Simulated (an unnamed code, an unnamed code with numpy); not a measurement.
# AlGaAs2 ([001] superlattice of 1 + 1 monolayers, cell built by hand): Seebeck coefficient, 600 K against p-type doping, fitted and tested on a withheld row

The structure was built from a prototype and need not be the compound's stable phase.

System: AlGaAs2 ([001] superlattice of 1 + 1 monolayers, cell built by hand), 1 Ga, 2 As and 1 Al in the cell, space group P-4m2. Cell as run: a = 4.015, b = 4.015, c = 5.661 Å, angles 90.0, 90.0, 90.0°, 4 atoms.

Method: DFT r2SCAN, scalar-relativistic, plane waves, PAW; PAW set soft_1 (unnamed code). Settings shared by all rows: cutoff 500 eV. At 300 K and 1e18 cm⁻³ the holes give a Lorenz number of 2.30e-8 V²/K², against 1.86e-8 for one parabolic band: non-parabolic or further bands raise it, and so does an edge that the interpolation resolves poorly, so the value is rough. Semilocal functionals usually give gaps that are too small, and light masses that are too light along with them. Spin–orbit coupling is left out, which can shift and split bands of the heavier elements. The cell was built by hand with ideal stacking and relaxed free-standing, without a substrate.

Boltzmann transport in rigid bands with a constant relaxation time, without phonon drag. Mean of the diagonal.

Computed values, one withheld:

| p-type doping (cm⁻³) | Seebeck coefficient, 600 K (μV/K) |
| --- | --- |
| 1.000e17 | 849.9 |
| 1.000e18 | 651.5 |
| 3.000e18 | 557.0 |
| 1.000e19 | ? |
| 3.000e19 | 360.6 |
| 1.000e20 | 261.5 |
| 3.000e20 | 175.5 |
| 1.000e21 | 89.8 |

**Question.** What Seebeck coefficient, 600 K should the row at p-type doping = 1.000e19 cm⁻³ hold? Fit a suitable law to the other rows.

**Law.** For a non-degenerate semiconductor the Seebeck coefficient moves by (k/e) ln 10 = 198 μV/K for each decade of carriers, a straight line in log10 n. Only rows with |S| over 200 μV/K (a picked bound, near the onset of degeneracy) and past any maximum of |S| are used. In symbols, S = c0 + c1 log10 n, with Seebeck coefficient, 600 K in μV/K.

**Fit.** Least squares on 5 rows: the means are 18.5908 for log10 n and 536.1 for the value; the sums about the means are Sxx = 5.66383 and Sxy = -1112.24. So c1 = Sxy/Sxx = -196.377 and c0 = 536.1 − c1 × 18.5908 = 4186.9.

```csv
p-type doping (cm⁻³),log10 n,computed,fit,computed − fit
1.000e17,17,849.9,848.49,1.41
1.000e18,18,651.5,652.11,-0.61
3.000e18,18.477,557.0,558.44,-1.44
3.000e19,19.477,360.6,362.07,-1.47
1.000e20,20,261.5,259.36,2.14
```

The slope is -196 μV/K a decade, 99 % of the non-degenerate 198.

**Prediction.** At p-type doping = 1.000e19 cm⁻³, log10 n = 19, so the law predicts 455.74 μV/K. The computed value is 453.8 μV/K, 1.94 below the prediction (0.4 % of it). The row lies between fitted rows, so this is an interpolation. The miss is 1.3 times the rms residual of the fit, 1.49.

Measured cost of this study's runs, whether or not they are used above (unnamed code, r2SCAN, AlGaAs2, 4 atoms, cutoff 500 eV), all on 4 threads of Intel Xeon at 2.50GHz (Skylake/Cascade Lake), shared host:

| run | k-mesh | dense mesh | runs | wall time |
| --- | --- | --- | --- | --- |
| SCF | 4×4×4 | – | 1 | 7 s |
| cell relaxation | 6×6×4 | – | 2 | 21 to 36 s each |
| SCF, dense-mesh levels and bands, from a saved state | 6×6×4 | 12×12×10 | 1 | 31 s |
| SCF and states at listed k-points, from a saved state | 6×6×4 | – | 1 | 37 s |

Each time is that of one step. Some steps read the files of earlier runs, which need not all be listed here.

[Launcher and loader lines and one remark on files are left out of these logs.]

[Logs are printed without paths, hosts, clocks, repeated set-up lines and the standing remarks that a program may print on its own settings, such as how far it seeks lower states.]

[Hosts, paths, dates, database ids (printed as entryN), source tags and the programs' standing remarks are cut or masked in the printed files.]
